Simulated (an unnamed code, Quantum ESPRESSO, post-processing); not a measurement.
# From contact to tunnelling: vacuum gaps between two Mo(100) faces, part 2 of 2

Wanted: T at the Fermi level along a series, and its decay constant, for vacuum gaps between two Mo(100) faces.

Quantum ESPRESSO 7.5; plane-wave DFT, PBE, PseudoDojo norm-conserving pseudopotentials; cross-check by the unnamed code with PAW datasets.

So far. Step 9 (The open system, 6.5 Å): T goes from 0.146 to 0.0697, a factor of 2.1. Step 10 (Cross-check with the unnamed code, 6.5 Å): the unnamed code finds T = 0.0701 against pwcond's 0.0697.

### 11. Self-consistent run, 7.5 Å

Level of this step: plane-wave DFT, PBE, PseudoDojo norm-conserving pseudopotentials (Quantum ESPRESSO 7.5).

j3.scf.in reads:

```
&control
  prefix = 'j3.scf'
  outdir = './out'
  pseudo_dir = './pseudo'
  calculation = 'scf'
  tprnfor = .true.
/
&system
  ibrav = 0
  nat = 20
  ntyp = 1
  ecutwfc = 72
  ecutrho = 288
  occupations = 'smearing'
  smearing = 'mv'
  degauss = 0.01
/
&electrons
  conv_thr = 1e-07
  mixing_beta = 0.25
  electron_maxstep = 120
  mixing_mode = 'local-TF'
/
ATOMIC_SPECIES
  Mo  95.9500  Mo.dojo-sr-pbe-0.4.1-standard.upf
CELL_PARAMETERS angstrom
  3.16000000000000 0.00000000000000 0.00000000000000
  0.00000000000000 3.16000000000000 0.00000000000000
  0.00000000000000 0.00000000000000 37.52000000000000
ATOMIC_POSITIONS crystal
  Mo  0.000000000000 0.000000000000 0.000000000000
  Mo  0.500000000000 0.500000000000 0.042110874200
  Mo  0.000000000000 0.000000000000 0.084221748401
  Mo  0.500000000000 0.500000000000 0.126332622601
  Mo  0.000000000000 0.000000000000 0.168443496802
  Mo  0.500000000000 0.500000000000 0.210554371002
  Mo  0.000000000000 0.000000000000 0.252665245203
  Mo  0.500000000000 0.500000000000 0.294776119403
  Mo  0.000000000000 0.000000000000 0.336886993603
  Mo  0.500000000000 0.500000000000 0.378997867804
  Mo  0.000000000000 0.000000000000 0.578891257996
  Mo  0.500000000000 0.500000000000 0.621002132196
  Mo  0.000000000000 0.000000000000 0.663113006397
  Mo  0.500000000000 0.500000000000 0.705223880597
  Mo  0.000000000000 0.000000000000 0.747334754797
  Mo  0.500000000000 0.500000000000 0.789445628998
  Mo  0.000000000000 0.000000000000 0.831556503198
  Mo  0.500000000000 0.500000000000 0.873667377399
  Mo  0.000000000000 0.000000000000 0.915778251599
  Mo  0.500000000000 0.500000000000 0.957889125800
K_POINTS automatic
  8 8 1 0 0 0
```

Run with:

```bash
> OMP_NUM_THREADS=1 mpirun -n 4 pw.x -nk 4 -in j3.scf.in > j3.scf.out
```

Read from the output:

| Item | Value |
| --- | --- |
| free energy | -38242.8948 eV |
| Fermi energy | 17.19 eV |

### 12. Transmission with pwcond.x, 7.5 Å

j3.cond.in reads:

```
&inputcond
  outdir = './out'
  prefixt = 'j3.scf'
  tran_file = 'j3.cond.dat'
  bdl = 2.0000000000
  bds = 11.8734177215
  ikind = 1
  ewind = 4.0
  epsproj = 1e-05
  nz1 = 7
  energy0 = 0.4
  denergy = -0.4
/
15
  0.00000000 0.00000000 0.01562500
  0.00000000 0.12500000 0.06250000
  0.00000000 0.25000000 0.06250000
  0.00000000 0.37500000 0.06250000
  0.00000000 0.50000000 0.03125000
  0.12500000 0.12500000 0.06250000
  0.12500000 0.25000000 0.12500000
  0.12500000 0.37500000 0.12500000
  0.12500000 0.50000000 0.06250000
  0.25000000 0.25000000 0.06250000
  0.25000000 0.37500000 0.12500000
  0.25000000 0.50000000 0.06250000
  0.37500000 0.37500000 0.06250000
  0.37500000 0.50000000 0.06250000
  0.50000000 0.50000000 0.01562500
3
```

Run with:

```bash
> OMP_NUM_THREADS=1 mpirun -n 4 pwcond.x -in j3.cond.in > j3.cond.out
```

Read from the output:

* transmission at the Fermi level, one spin: 0.01633
* conductance: 0.01633 G₀

Per spin; mean over the k mesh across the current. Transmission, zone mean against energy, zero at the Fermi level:

```csv
energy (eV),"transmission, zone mean"
-0.400,9.8e-4
0.000,0.0163
0.400,0.0366
```

The run is unpolarised; a magnetic state was not tried, may lie lower and would change T.

T goes from 0.0697 to 0.0163, a factor of 4.3.

### 13. The same in the unnamed code, 7.5 Å

Level of this step: plane-wave DFT, PBE, unnamed-code PAW (unnamed code).

input.yaml reads:

```yaml
crystal:
  lattice:
    - [3.16, 0.0, 0.0]
    - [0.0, 3.16, 0.0]
    - [0.0, 0.0, 37.52]
  atoms:
    - { symbol: Mo, position: [0.0, 0.0, 0.0] }
    - { symbol: Mo, position: [0.5, 0.5, 0.0421108742] }
    - { symbol: Mo, position: [0.0, 0.0, 0.0842217484] }
    - { symbol: Mo, position: [0.5, 0.5, 0.1263326226] }
    - { symbol: Mo, position: [0.0, 0.0, 0.1684434968] }
    - { symbol: Mo, position: [0.5, 0.5, 0.210554371] }
    - { symbol: Mo, position: [0.0, 0.0, 0.2526652452] }
    - { symbol: Mo, position: [0.5, 0.5, 0.2947761194] }
    - { symbol: Mo, position: [0.0, 0.0, 0.3368869936] }
    - { symbol: Mo, position: [0.5, 0.5, 0.3789978678] }
    - { symbol: Mo, position: [0.0, 0.0, 0.578891258] }
    - { symbol: Mo, position: [0.5, 0.5, 0.6210021322] }
    - { symbol: Mo, position: [0.0, 0.0, 0.6631130064] }
    - { symbol: Mo, position: [0.5, 0.5, 0.7052238806] }
    - { symbol: Mo, position: [0.0, 0.0, 0.7473347548] }
    - { symbol: Mo, position: [0.5, 0.5, 0.789445629] }
    - { symbol: Mo, position: [0.0, 0.0, 0.8315565032] }
    - { symbol: Mo, position: [0.5, 0.5, 0.8736673774] }
    - { symbol: Mo, position: [0.0, 0.0, 0.9157782516] }
    - { symbol: Mo, position: [0.5, 0.5, 0.9578891258] }
kpoints:
  mp_grid: { grid: [8, 8, 1] }
hamiltonian:
  xc: pbe
scf:
  occupations: { method: fermi_dirac, width: 0.1 }
  convergence: { dr2_threshold: 1.0e-08 }
output:
  transmission: { leads: [[0, 2]], e_range: [-0.4, 0.4], de: 0.4, kmesh: [8, 8] }
  write_potential: true
  write_density: true
  volumetric_format: npy
  elf: true
```

Run with:

```bash
> dft run input.yaml --threads 4 --pin off --max-ram 10240MiB --backend cpu --events-out ev --progress --plain --runs-dir out
```

Wall time 31 s (4 threads); peak memory 2 GiB; 1.9 min of CPU time.

Numbers from this step:

| Item | Value |
| --- | --- |
| free energy | -99116.2702 eV |
| energy at zero smearing | -99115.9965 eV |
| smearing term TS | 0.5473 eV |
| Fermi energy | 16.98 eV |
| transmission at the Fermi level, one spin | 0.01541 |

Per spin; mean over the k mesh across the current. Table of transmission, zone mean by energy, zero at the Fermi level:

```csv
energy (eV),"transmission, zone mean"
-0.400,0.00115
0.000,0.0154
0.400,0.0360
```

The unnamed code finds T = 0.0154 against pwcond's 0.0163.

### 14. The series side by side

All levels:

```csv
level,T by pwcond,T by the unnamed code,lead channels
4.5 Å,0.2749,0.2256,1.781
5.5 Å,0.1465,0.1447,1.781
6.5 Å,0.0697,0.07014,1.781
7.5 Å,0.01633,0.01541,1.781
```

### 15. A check by hand

For the narrowest barrier, the Landauer sum over the mesh, Σ w T = 0.1250 × 0.859 + 0.0625 × 0.68 + 0.0625 × 0.632 + … = 0.2749.

G = 0.275 × 77.48 µS = 21.3 µS a cell. Times the area of 9.986 Å², the resistance-area product is A/G = 4.69 fΩ m², the leads' contact resistance included.

κ = ln(T₁/T₂)/(2Δd) = ln(0.0697/0.01633)/(2 × 1 Å) = 0.73 1/Å.

### 16. Results

- conductance a cell at 4.5 Å: 0.275 G₀
- conductance a cell at 5.5 Å: 0.146 G₀
- conductance a cell at 6.5 Å: 0.0697 G₀
- conductance a cell at 7.5 Å: 0.0163 G₀
- fall of ln T per Å over the last interval: 1.45

What this shows: The conductance goes from 0.275 G₀ at 4.5 Å to 0.0163 G₀ at 7.5 Å (PBE, PseudoDojo norm-conserving). Interval by interval ln T falls by 0.63, 0.74 and 1.45 per Å: the decay still steepens, so it isn't yet a plain exponential. The last interval gives κ = 0.73 1/Å in T ∝ exp(−2κd), an apparent barrier of (κ/0.512)² = 2.0 eV, while the decay still steepens. The unnamed code follows the series within a factor of 1.22. Points with over 2.5 times the mean carry up to 98 % of T, so the means lean on few points, and the mesh was not tested. The geometries are as built, not relaxed, and the leads are short. Semilocal functionals lack the image potential in a vacuum gap.

[Logs are printed without paths, hosts, clocks, repeated set-up lines and the standing remarks that a program may print on its own settings, such as how far it seeks lower states.]

[Hosts, paths, dates, database ids (printed as entryN), source tags and the programs' standing remarks are cut or masked in the printed files.]

[Maps of the electrostatic potential energy from the unnamed code leave out the sawtooth potential of an applied field or a dipole correction, so their vacuum need not be flat; planar profiles and work functions include it.]
